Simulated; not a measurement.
# Sc/GaN/Zr: the effect of an inserted layer, part 4 of 6

The clean Sc/GaN/Zr junction against two with a changed interface. The lower electrode is Sc hcp(0001), the upper one Zr hcp(0001); the barrier is GaN zinc blende(111) (whole bilayers). In the first transport cell, after relaxation, the nearest pair of electrode and barrier is Sc–N at 2.04 Å, along the normal, at the lower face and Zr–Ga at 3.14 Å, at a slant, at the upper one. Added layers are forced onto the same net, whatever their own spacing. All share a net of side 3.32 Å, which strains the lower electrode by +0.0 %, the upper one by +2.8 % and the barrier by +3.2 %, against typed lattice constants near PBE's. The first steps treat the bulk electrodes alone.

PBE DFT, plane waves, PAW files (the session's first sound run).

So far, transmission at the Fermi level (a spin, zone mean): step 5 (transmission over a wide range of energy, inserted clean, atomic planes in the …) 0.00104; step 6 (conductance, inserted clean, atomic planes in the barrier 6) 7.5e-4.

**7. Relaxation, 15 atoms, inserted 1 monolayer of Ti at the left face**

This step: PBE DFT, plane waves, PAW files.

System of this step: Sc/1 monolayer of Ti/GaN/Zr. The cell holds 15 atoms: 4 Sc, 1 Ti, 3 N, 3 Ga and 4 Zr. Cell: a = 3.320 Å, b = 3.320 Å, c = 44.563 Å, α = 90.0°, β = 90.0°, γ = 120.0°. Vacuum lies along c.

The new interface needs a relaxation of its own, since bond lengths at the faces set the dipole and the overlap. A short slab in vacuum serves: only the barrier and the layers next to it are taken over, and later cells can add or drop layers in the barrier's middle. The dipole correction removes the field that unlike faces would set up across the vacuum.

Input file input.yaml:

```yaml
crystal:
  lattice:
    - [3.32, 0.0, 0.0]
    - [-1.66, 2.8752043406, 0.0]
    - [0.0, 0.0, 44.56349349]
  atoms:
    - { symbol: Sc, position: [0.0, 0.0, 0.1795191394] }
    - { symbol: Sc, position: [0.33333333, 0.66666667, 0.2374140619] }
    - { symbol: Sc, position: [0.0, 0.0, 0.2953089843] }
    - { symbol: Sc, position: [0.33333333, 0.66666667, 0.3532039068] }
    - { symbol: Ti, position: [0.66666667, 0.33333333, 0.4148559202] }
    - { symbol: "N", position: [0.66666667, 0.33333333, 0.4678140664] }
    - { symbol: Ga, position: [0.0, 0.0, 0.4822219711] }
    - { symbol: "N", position: [0.0, 0.0, 0.5254456854] }
    - { symbol: Ga, position: [0.33333333, 0.66666667, 0.5398535901] }
    - { symbol: "N", position: [0.33333333, 0.66666667, 0.5830773044] }
    - { symbol: Ga, position: [0.66666667, 0.33333333, 0.5974852091] }
    - { symbol: Zr, position: [0.0, 0.0, 0.6498537196] }
    - { symbol: Zr, position: [0.66666667, 0.33333333, 0.7067294333] }
    - { symbol: Zr, position: [0.0, 0.0, 0.7636051469] }
    - { symbol: Zr, position: [0.66666667, 0.33333333, 0.8204808606] }
kpoints:
  mp_grid: { grid: [8, 8, 1] }
scf:
  occupations: { method: fermi_dirac, width: 0.1 }
  max_iter: 150
hamiltonian:
  xc: pbe
efield:
  axis: 3
  dipole_correction: true
relax:
  f_tol: 0.04
  max_steps: 60
output:
  forces: true
```

On the command line:

```console
$ dft run input.yaml --threads 4 --pin off --max-ram 12288MiB --backend cpu --events-out ev --progress --plain --runs-dir out
```

Numbers of over 12 decimals in the logs are rounded to 6 here.

The log of the run:

```text
[...]
Crystal: 15 atoms, lattice volume = 425.389 Å³
Basis set: ecut = 420 eV, 8465 PW (Γ), exchange–correlation on 48×48×600 points (8 copies of the dense FFT grid, shifted against one another)
Bands: 95, of which v1, the nominal top of the filled ones, is band 79 counted from 1 (78 counted from 0)
Symmetry: 6 space group operations
[...]
k-points: 10 of 64 (time reversal used)
[...]
SCF iter   1: F=—  HF=-40278.611461 eV  |F-HF|=—  |Δ(HF+E_count)|=         —  Δρ=8.39e-3  dr2=6.25e1  ethr=1.77e-3  p=-0.033 e·Å  D=-1.39e-2 V/Å  ΔV_dip=0.62 eV  dr2_dipole=7.40e1  V_vac-E_F(+/−)=4.09/3.47 eV  ⟨swp⟩=8.5  Hψ=4368  notcnv=0
[...]
SCF iter   6: F=-40278.464497 eV  HF=-40278.464531 eV  |F-HF|=3.46e-5  |Δ(HF+E_count)|=   3.21e-5  Δρ=4.73e-5  dr2=3.79e-5  ethr=2.53e-8  p=-0.027 e·Å  D=-1.14e-2 V/Å  ΔV_dip=0.51 eV  dr2_dipole=5.88e-7  V_vac-E_F(+/−)=4.11/3.60 eV  ⟨swp⟩=4.0  Hψ=3771  notcnv=0
[...]
SCF 1 converged in 6 iterations: F = -40278.464497 eV  dr2 = 3.79e-5
[...]
relax step   1: F+E_penalty+E_count = -40278.46449665 eV  Δ(F+E_penalty+E_count) = +0.000e0 eV  max|allowed force component| = 1.800e0 eV/Å  Δτ_max = 0.0000 Å  (6 SCF iters, dr2 threshold 4.00e-5 eV, accepted)
[...]
SCF iter   1: F=—  HF=-40279.610889 eV  |F-HF|=—  |Δ(HF+E_count)|=         —  Δρ=1.59e-2  dr2=1.49e1  ethr=3.10e-3  p=-0.027 e·Å  D=-1.14e-2 V/Å  ΔV_dip=0.51 eV  dr2_dipole=7.12e0  V_vac-E_F(+/−)=4.09/3.58 eV  ⟨swp⟩=5.4  Hψ=2410  notcnv=0
[...]
SCF iter   7: F=-40279.283475 eV  HF=-40279.283492 eV  |F-HF|=1.70e-5  |Δ(HF+E_count)|=   9.73e-6  Δρ=5.19e-5  dr2=2.67e-5  ethr=5.83e-8  p=-0.026 e·Å  D=-1.10e-2 V/Å  ΔV_dip=0.49 eV  dr2_dipole=9.56e-7  V_vac-E_F(+/−)=4.08/3.59 eV  ⟨swp⟩=4.9  Hψ=3044  notcnv=0
[...]
SCF 2 converged in 7 iterations: F = -40279.283475 eV  dr2 = 2.67e-5
relax step   2: F+E_penalty+E_count = -40279.28347530 eV  Δ(F+E_penalty+E_count) = -8.190e-1 eV  max|allowed force component| = 1.102e0 eV/Å  Δτ_max = 0.1949 Å  (7 SCF iters, dr2 threshold 1.00e-4 eV, accepted)
SCF iter   1: F=—  HF=-40279.664017 eV  |F-HF|=—  |Δ(HF+E_count)|=         —  Δρ=1.52e-2  dr2=8.85e0  ethr=3.10e-3  p=-0.026 e·Å  D=-1.10e-2 V/Å  ΔV_dip=0.49 eV  dr2_dipole=3.86e0  V_vac-E_F(+/−)=4.06/3.57 eV  ⟨swp⟩=5.2  Hψ=2476  notcnv=0
[...]
SCF iter   7: F=-40279.437250 eV  HF=-40279.437281 eV  |F-HF|=3.05e-5  |Δ(HF+E_count)|=   1.07e-5  Δρ=4.24e-5  dr2=3.84e-5  ethr=4.81e-8  p=-0.026 e·Å  D=-1.13e-2 V/Å  ΔV_dip=0.50 eV  dr2_dipole=2.88e-7  V_vac-E_F(+/−)=4.08/3.57 eV  ⟨swp⟩=3.5  Hψ=3458  notcnv=0
[...]
SCF 3 converged in 7 iterations: F = -40279.437250 eV  dr2 = 3.84e-5
relax step   3: F+E_penalty+E_count = -40279.43724997 eV  Δ(F+E_penalty+E_count) = -1.538e-1 eV  max|allowed force component| = 1.432e0 eV/Å  Δτ_max = 0.1948 Å  (7 SCF iters, dr2 threshold 7.60e-5 eV, accepted)
[...]
relax step   4: F+E_penalty+E_count = -40279.55497275 eV  Δ(F+E_penalty+E_count) = -1.177e-1 eV  max|allowed force component| = 2.017e-1 eV/Å  Δτ_max = 0.1956 Å  (7 SCF iters, dr2 threshold 1.00e-4 eV, accepted)
[...]
relax step   5: F+E_penalty+E_count = -40279.56822565 eV  Δ(F+E_penalty+E_count) = -1.325e-2 eV  max|allowed force component| = 8.542e-2 eV/Å  Δτ_max = 0.1611 Å  (9 SCF iters, dr2 threshold 2.54e-6 eV, accepted)
[...]
relax step   6: F+E_penalty+E_count = -40279.56903350 eV  Δ(F+E_penalty+E_count) = -8.078e-4 eV  max|allowed force component| = 4.105e-2 eV/Å  Δτ_max = 0.0139 Å  (8 SCF iters, accepted)
SCF iter   1: F=—  HF=-40279.569489 eV  |F-HF|=—  |Δ(HF+E_count)|=         —  Δρ=2.95e-4  dr2=4.35e-3  ethr=3.76e-5  p=-0.026 e·Å  D=-1.12e-2 V/Å  ΔV_dip=0.50 eV  dr2_dipole=1.59e-4  V_vac-E_F(+/−)=4.08/3.58 eV  ⟨swp⟩=1.7  Hψ=1205  notcnv=0
[...]
SCF iter   6: F=-40279.569067 eV  HF=-40279.569067 eV  |F-HF|=3.47e-8  |Δ(HF+E_count)|=   4.25e-8  Δρ=2.81e-6  dr2=8.64e-8  ethr=6.33e-11  p=-0.026 e·Å  D=-1.12e-2 V/Å  ΔV_dip=0.50 eV  dr2_dipole=2.10e-10  V_vac-E_F(+/−)=4.08/3.58 eV  ⟨swp⟩=5.3  Hψ=3378  notcnv=0
[...]
SCF 7 converged in 6 iterations: F = -40279.569067 eV  dr2 = 8.64e-8
relax step   7: F+E_penalty+E_count = -40279.56906713 eV  Δ(F+E_penalty+E_count) = -3.363e-5 eV  max|allowed force component| = 3.605e-2 eV/Å  Δτ_max = 0.0037 Å  (6 SCF iters, accepted)
SCF converged after 6 iterations
Free energy (F): -40279.569067 eV
[...]
Internal energy: -40279.061879 eV  (E = F + TS)
E sigma→0 (E₀):  -40279.315473 eV
Entropy (-TS):   -0.507188 eV (-33.813 meV/atom)
Fermi energy:    6.355419 eV
Dipole field:    D = -0.011171 V/Å  (p = -0.026261 e·Å, saw-weighted, corrected)
Work function:   Φ+ = 4.0802 eV   Φ− = 3.5826 eV
[...]
--- Forces (eV/Å), atoms counted from 1 ---
  atom   1  Sc     0.00000000     0.00000000    -0.00043398
  atom   2  Sc     0.00000000    -0.00000000    -0.00038628
  atom   3  Sc     0.00000000     0.00000000     0.00048502
  atom   4  Sc    -0.00000000    -0.00000000    -0.00159245
  atom   5  Ti     0.00000000    -0.00000000     0.00701068
  atom   6  N      0.00000000     0.00000000     0.00069678
  atom   7  Ga     0.00000000    -0.00000000    -0.00946572
  atom   8  N      0.00000000     0.00000000     0.02994658
  atom   9  Ga     0.00000000    -0.00000000    -0.03605915
  atom  10  N      0.00000000    -0.00000000     0.02068585
  atom  11  Ga     0.00000000    -0.00000000    -0.01510764
  atom  12  Zr    -0.00000000    -0.00000000     0.00324422
  atom  13  Zr     0.00000000     0.00000000     0.00052662
  atom  14  Zr     0.00000000    -0.00000000    -0.00037308
  atom  15  Zr     0.00000000     0.00000000     0.00070865
  max |Σ_I F_I| component: 1.14e-4 eV/Å
--- Relaxed structure (7 steps of the walk, 7 accepted, 0 SCFs on fresh bases) ---
  F+E_penalty+E_count = -40279.56906713 eV   max|allowed force component| = 3.605e-2 eV/Å
  atoms:
    - { symbol: Sc, position: [-1.4333026317225023e-17, -2.619889032361383e-17, 0.189760] }
    - { symbol: Sc, position: [0.333333, 0.666667, 0.245939] }
[...]
- { symbol: Sc, position: [0.333333, 0.666667, 0.364300] }
    - { symbol: Ti, position: [0.666667, 0.333333, 0.418059] }
    - { symbol: N, position: [0.666667, 0.333333, 0.461101] }
    - { symbol: Ga, position: [-1.9293977322139458e-17, -3.6120792333442695e-17, 0.475165] }
    - { symbol: N, position: [-1.9244121970525068e-17, -3.602108163021392e-17, 0.518563] }
    - { symbol: Ga, position: [0.333333, 0.666667, 0.533670] }
    - { symbol: N, position: [0.333333, 0.666667, 0.577137] }
    - { symbol: Ga, position: [0.666667, 0.333333, 0.593961] }
    - { symbol: Zr, position: [-1.7348774495326044e-17, -3.223038667981587e-17, 0.649580] }
    - { symbol: Zr, position: [0.666667, 0.333333, 0.704716] }
    - { symbol: Zr, position: [-1.72066433275283e-17, -3.194612434422038e-17, 0.763827] }
    - { symbol: Zr, position: [0.666667, 0.333333, 0.817212] }
```

Elapsed: 64 s, on 4 threads of Arm Neoverse V2, shared host; peak memory 1.2 GiB.

The steps of the relaxation:

```
step  energy less that of the first step (eV)  largest force component (eV/Å)
   1                                   0.0000                          1.8002
   2                                  -0.8190                          1.1024
   3                                  -0.9728                          1.4324
   4                                  -1.0905                          0.2017
   5                                  -1.1037                          0.0854
   6                                  -1.1045                          0.0410
   7                                  -1.1046                          0.0361
```

Forces are held to the 6 operations that the run works with; a distortion that breaks them can't arise in this run.

The atoms that moved most (Å):

```
atom     dx     dy      dz  length
 Sc4  0.000  0.000   0.494   0.494
 Sc1  0.000  0.000   0.456   0.456
 Sc3  0.000  0.000   0.382   0.382
 Sc2  0.000  0.000   0.380   0.380
 Ga7  0.000  0.000  -0.314   0.314
  N8  0.000  0.000  -0.307   0.307
  N6  0.000  0.000  -0.299   0.299
 Ga9  0.000  0.000  -0.276   0.276
```

Numbers from this step:

* free energy: -40279.5691 eV
* Fermi energy: 6.355 eV

The largest force component on a free atom ends at 0.036 eV/Å. At one or more of this run's solves the program warned of density in the dipole ramp over its bound, where dipole, forces and levels can be off.

[end of part 4 of 6]

[Logs are printed without paths, hosts, clocks, repeated set-up lines and the standing remarks that a program may print on its own settings, such as how far it seeks lower states.]

[Hosts, paths, dates, database ids (printed as entryN), source tags and the programs' standing remarks are cut or masked in the printed files.]
